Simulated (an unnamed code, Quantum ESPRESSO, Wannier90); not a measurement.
# straight In chain, spacing 3.19 Å: Wannier functions and conductance, part 2 of 5

Wanted: localised orbitals and the quantum conductance of this wire: straight In chain, spacing 3.19 Å.

Quantum ESPRESSO 7.5 and Wannier90 3.1.0; plane-wave DFT, PBE, PseudoDojo norm-conserving pseudopotentials; cross-check by the unnamed code with PAW datasets.

So far. Step 2 (Self-consistent run): The run needed 9 iterations to bring the estimated error under 1e-07 Ry.

**4. Neighbour list from wannier90 -pp**

Level of this step: maximally localised Wannier functions and ballistic conductance; plane-wave DFT, PBE, PseudoDojo norm-conserving pseudopotentials (Wannier90).

The .win file sets projections and windows: states in the frozen window are kept exactly, the outer window gives room to disentangle.

The input, wan.win:

```
num_wann = 4
num_bands = 16
num_iter = 200
num_print_cycles = 20
conv_tol = 1e-8
conv_window = 5
guiding_centres = true
dis_num_iter = 1500
dis_conv_tol = 1e-8
dis_win_min = -12.3292
dis_win_max = 7.6708
dis_froz_max = 0.1708
search_shells = 120
fermi_energy = -1.3292

transport = true
transport_mode = bulk
one_dim_axis = z
dist_cutoff = 19.02
dist_cutoff_mode = one_dim
tran_win_min = -4.0
tran_win_max = 2.0
tran_energy_step = 0.02

bands_plot = true
bands_num_points = 96
begin kpoint_path
G 0.0 0.0 0.0 Z 0.0 0.0 0.5
end kpoint_path

begin projections
In:s;p
end projections

begin unit_cell_cart
ang
  8.0000000000 0.0000000000 0.0000000000
  0.0000000000 8.0000000000 0.0000000000
  0.0000000000 0.0000000000 3.1860000000
end unit_cell_cart

begin atoms_frac
  In 0.0000000000 0.0000000000 0.0000000000
end atoms_frac

mp_grid = 1 1 12
begin kpoints
  0.0 0.0 0.0000000000
  0.0 0.0 0.0833333333
  0.0 0.0 0.1666666667
  0.0 0.0 0.2500000000
  0.0 0.0 0.3333333333
  0.0 0.0 0.4166666667
  0.0 0.0 0.5000000000
  0.0 0.0 0.5833333333
  0.0 0.0 0.6666666667
  0.0 0.0 0.7500000000
  0.0 0.0 0.8333333333
  0.0 0.0 0.9166666667
end kpoints
```

Launch:

```console
$ OMP_NUM_THREADS=1 wannier90.x -pp wan > wan.pp.log
```

What it wrote:

```text
+---------------------------------------------------+
             |                                                   |
             |                   WANNIER90                       |
             |                                                   |
             +---------------------------------------------------+
             |                                                   |
             |        Welcome to the Maximally-Localized         |
             |        Generalized Wannier Functions code         |
             |                             |
             |                                                   |
             |                                                   |
             |  Wannier90 Developer Group:                       |
             |    Giovanni Pizzi    (EPFL)                       |
             |    Valerio Vitale    (Cambridge)                  |
             |    David Vanderbilt  (Rutgers University)         |
             |    Nicola Marzari    (EPFL)                       |
             |    Ivo Souza         (Universidad del Pais Vasco) |
             |    Arash A. Mostofi  (Imperial College London)    |
             |    Jonathan R. Yates (University of Oxford)       |
             |                                                   |
             |  For the full list of Wannier90 3.x authors,      |
             |  please check the code documentation and the      |
             |  README on the GitHub page of the code            |
             |                                                   |
             |                                                   |
             |  Please cite                                      |
             |                                                   |
             |  [ref] "Wannier90 as a community code:            |
             |        new features and applications",            |
             |        G. Pizzi et al., J. Phys. Cond. Matt. 32,  |
             |        165902 (2020).                             |
             |            |
             |                                                   |
             |  in any publications arising from the use of      |
             |  this code. For the method please cite            |
             |                                                   |
             |  [ref] "Maximally Localized Generalised Wannier   |
             |         Functions for Composite Energy Bands"     |
             |         N. Marzari and D. Vanderbilt              |
             |         Phys. Rev. B 56 12847 (1997)              |
             |                                                   |
             |  [ref] "Maximally Localized Wannier Functions     |
             |         for Entangled Energy Bands"               |
             |         I. Souza, N. Marzari and D. Vanderbilt    |
             |         Phys. Rev. B 65 035109 (2001)             |
             |                                                   |
             |                                                   |
             | Copyright (c) 1996-2020                           |
             |        The Wannier90 Developer Group and          |
             |        individual contributors                    |
             |                                                   |
             |      Release: 3.1.0        5th March    2020      |
             |                                                   |
             | This program is free software; you can            |
             | redistribute it and/or modify it under the terms  |
             | of the GNU General Public License as published by |
             | the Free Software Foundation; either version 2 of |
             | the License, or (at your option) any later version|
             |                                                   |
             | This program is distributed in the hope that it   |
             | will be useful, but WITHOUT ANY WARRANTY; without |
             | even the implied warranty of MERCHANTABILITY or   |
             | FITNESS FOR A PARTICULAR PURPOSE. See the GNU     |
             | General Public License for more details.          |
             |                                                   |
             | You should have received a copy of the GNU General|
             | Public License along with this program; if not,   |
             | write to the Free Software Foundation, Inc.,      |
             | 675 Mass Ave, Cambridge, MA 02139, USA.           |
             |                                                   |
             +---------------------------------------------------+
[date or host left out]
             +---------------------------------------------------+

 ******************************************************************************
 * -> Using CODATA 2006 constant values                                       *
 *    (                      *
 * -> Using Bohr value from CODATA                                            *
 ******************************************************************************

 Running in serial (with parallel executable)

                                    ------
                                    SYSTEM
                                    ------

                              Lattice Vectors (Ang)
                    a_1     8.000000   0.000000   0.000000
                    a_2     0.000000   8.000000   0.000000
                    a_3     0.000000   0.000000   3.186000

                   Unit Cell Volume:     203.90400  (Ang^3)

                        Reciprocal-Space Vectors (Ang^-1)
                    b_1     0.785398   0.000000   0.000000
                    b_2     0.000000   0.785398   0.000000
                    b_3     0.000000   0.000000   1.972123

 *----------------------------------------------------------------------------*
 |   Site       Fractional Coordinate          Cartesian Coordinate (Ang)     |
 +----------------------------------------------------------------------------+
 | In   1   0.00000   0.00000   0.00000   |    0.00000   0.00000   0.00000    |
 *----------------------------------------------------------------------------*
                                ------------
                                K-POINT GRID
                                ------------

             Grid size =  1 x  1 x 12      Total points =   12

 *---------------------------------- MAIN ------------------------------------*
 |  Number of Wannier Functions               :                 4             |
 |  Number of Objective Wannier Functions     :                 4             |
[...]
|  Write on-site energies <0n|H|0n> to file  :                 F             |
 |  Use guiding centre to control phases      :                 T             |
 |  Use phases for initial projections        :                 F             |
 |  Iterations before starting guiding centres:                 0             |
 |  Iterations between using guiding centres  :                 1             |
 *----------------------------------------------------------------------------*
 *------------------------------- DISENTANGLE --------------------------------*
 |  Using band disentanglement                :                 T             |
 |  Total number of iterations                :              1500             |
 |  Mixing ratio                              :             0.500             |
 |  Convergence tolerence                     :         1.000E-08             |
 |  Convergence window                        :                 3             |
 *----------------------------------------------------------------------------*
 *-------------------------------- PLOTTING ----------------------------------*
 |  Plotting interpolated bandstructure       :                 T             |
 |   Number of K-path sections                :                 1             |
 |   Divisions along first K-path section     :                96             |
 |   Output format                            :           gnuplot             |
 |   Output mode                              :               s-k             |
 *----------------------------------------------------------------------------*
 |   K-space path sections:                                                   |
 |    From: G       0.000  0.000  0.000     To: Z       0.000  0.000  0.500   |
 *----------------------------------------------------------------------------*
 *------------------------------- TRANSPORT ----------------------------------*
 |  Transport mode                            :              bulk             |
 |   Hamiltonian from external files          :                 F             |
 |   System extended in                       :                 z             |
 |   Centre of the unit cell to which WF are translated (fract. coords):      |
 |                                       0.000000,    0.000000,    0.000000   |
 |  Fermi energy (eV)                         :            -1.329             |
 *----------------------------------------------------------------------------*

 *---------------------------------- K-MESH ----------------------------------*
 +----------------------------------------------------------------------------+
 |                    Distance to Nearest-Neighbour Shells                    |
 |                    ------------------------------------                    |
 |          Shell             Distance (Ang^-1)          Multiplicity         |
 |          -----             -----------------          ------------         |
 |             1                   0.164344                      2            |
 |             2                   0.328687                      2            |
 |             3                   0.493031                      2            |
 |             4                   0.657374                      2            |
 |             5                   0.785398                      4            |
 |             6                   0.802408                      8            |
 |             7                   0.821718                      2            |
 |             8                   0.851402                      8            |
 |             9                   0.927324                      8            |
 |            10                   0.986062                      2            |
 |            11                   1.024203                      8            |
 |            12                   1.110721                      4            |
 |            13                   1.122813                      8            |
 |            14                   1.136693                      8            |
 |            15                   1.150405                      2            |
 |            16                   1.158333                      8            |
[...]
|           113                   2.854463                      8            |
 |           114                   2.864065                      8            |
 |           115                   2.872723                      8            |
 |           116                   2.874393                     16            |
 |           117                   2.890712                     16            |
 |           118                   2.894474                     16            |
 |           119                   2.902137                      8            |
 |           120                   2.907094                     16            |
 +----------------------------------------------------------------------------+
 | The b-vectors are chosen automatically                                     |
 | The following shells are used:   1,  5                                     |
 +----------------------------------------------------------------------------+
 |                        Shell   # Nearest-Neighbours                        |
 |                        -----   --------------------                        |
 |                          1               2                                 |
 |                          5               4                                 |
 +----------------------------------------------------------------------------+
 | Completeness relation is fully satisfied [Eq. (B1), PRB 56, 12847 (1997)]  |
 +----------------------------------------------------------------------------+
 |                  b_k Vectors (Ang^-1) and Weights (Ang^2)                  |
 |                  ----------------------------------------                  |
 |            No.         b_k(x)      b_k(y)      b_k(z)        w_b           |
 |            ---        --------------------------------     --------        |
 |             1         0.000000    0.000000    0.164344    18.512467        |
 |             2         0.000000    0.000000   -0.164344    18.512467        |
 |             3         0.785398    0.000000    0.000000     0.810569        |
 |             4         0.000000    0.785398    0.000000     0.810569        |
 |             5         0.000000   -0.785398    0.000000     0.810569        |
 |             6        -0.785398    0.000000    0.000000     0.810569        |
 +----------------------------------------------------------------------------+
 |                           b_k Directions (Ang^-1)                          |
 |                           -----------------------                          |
 |            No.           x           y           z                         |
 |            ---        --------------------------------                     |
 |             1         0.000000    0.000000    0.164344                     |
 |             2         0.785398    0.000000    0.000000                     |
 |             3         0.000000    0.785398    0.000000                     |
 +----------------------------------------------------------------------------+

 *============================================================================*

 Starting a new Wannier90 calculation ...

 Exiting... wan.nnkp written.
```

**5. Overlaps and projections**

pw2wannier90.x computes the overlaps between neighbouring k-points and the projections.

The input, wan.p2w.in:

```
&inputpp
  prefix = 'nscf'
  outdir = './out'
  seedname = 'wan'
  write_mmn = .true.
  write_amn = .true.
  write_unk = .false.
/
```

Launch:

```console
$ OMP_NUM_THREADS=1 mpirun -n 2 pw2wannier90.x -in wan.p2w.in > wan.p2w.out
```

What it wrote:

```text
[banner, memory and clock lines left out]
Program PW2WANNIER v.7.5 starts

          URL

     Reading nscf_save data

     ./out/nscf.save/

     IMPORTANT: XC functional enforced from input :
     Exchange-correlation= PBE
                           (   1   4   3   4   0   0   0)
     Any further DFT definition will be discarded
     Please, verify this is what you really want

     Reading collected, re-writing distributed wavefunctions

      Spin CASE ( default = unpolarized )

  Wannier mode is: standalone

  -----------------
  *** Reading nnkp
  -----------------

  Checking info from wannier.nnkp file

  - Real lattice is ok
  - Reciprocal lattice is ok
  - K-points are ok
  - Number of wannier functions is ok (  4)
  - All guiding functions are given

  Projections:
    0.000000    0.000000    0.000000  0  1  1    1.000000
    0.000000    0.000000    0.000000  1  1  1    1.000000
    0.000000    0.000000    0.000000  1  2  1    1.000000
    0.000000    0.000000    0.000000  1  3  1    1.000000

  Reading data about k-point neighbours

  All neighbours are found

  Opening pp-files

  *** Compute  A projections

  Number of local k points =       12
       1       2       3       4       5       6       7       8       9      10
      11      12
  AMN calculated

  ---------------
  *** Compute  M
  ---------------

  Number of local k points =       12
       1       2       3       4       5       6       7       8       9      10
      11      12
  MMN calculated

  *** Orbital terms are not computed

  *** SHC terms are not computed

  ----------------
  *** Write bands
  ----------------

  *** Plot info is not printed

  *** Parity info is not printed

  ------------
  *** Stop pp
  ------------

     Internal routines:
```

Hardware: 2 MPI ranks.

(Continued in part 3 of 5.)

[Logs are printed without paths, hosts, clocks, repeated set-up lines and the standing remarks that a program may print on its own settings, such as how far it seeks lower states.]

[Hosts, paths, dates, database ids (printed as entryN), source tags and the programs' standing remarks are cut or masked in the printed files.]

[Maps of the electrostatic potential energy from the unnamed code leave out the sawtooth potential of an applied field or a dipole correction, so their vacuum need not be flat; planar profiles and work functions include it.]
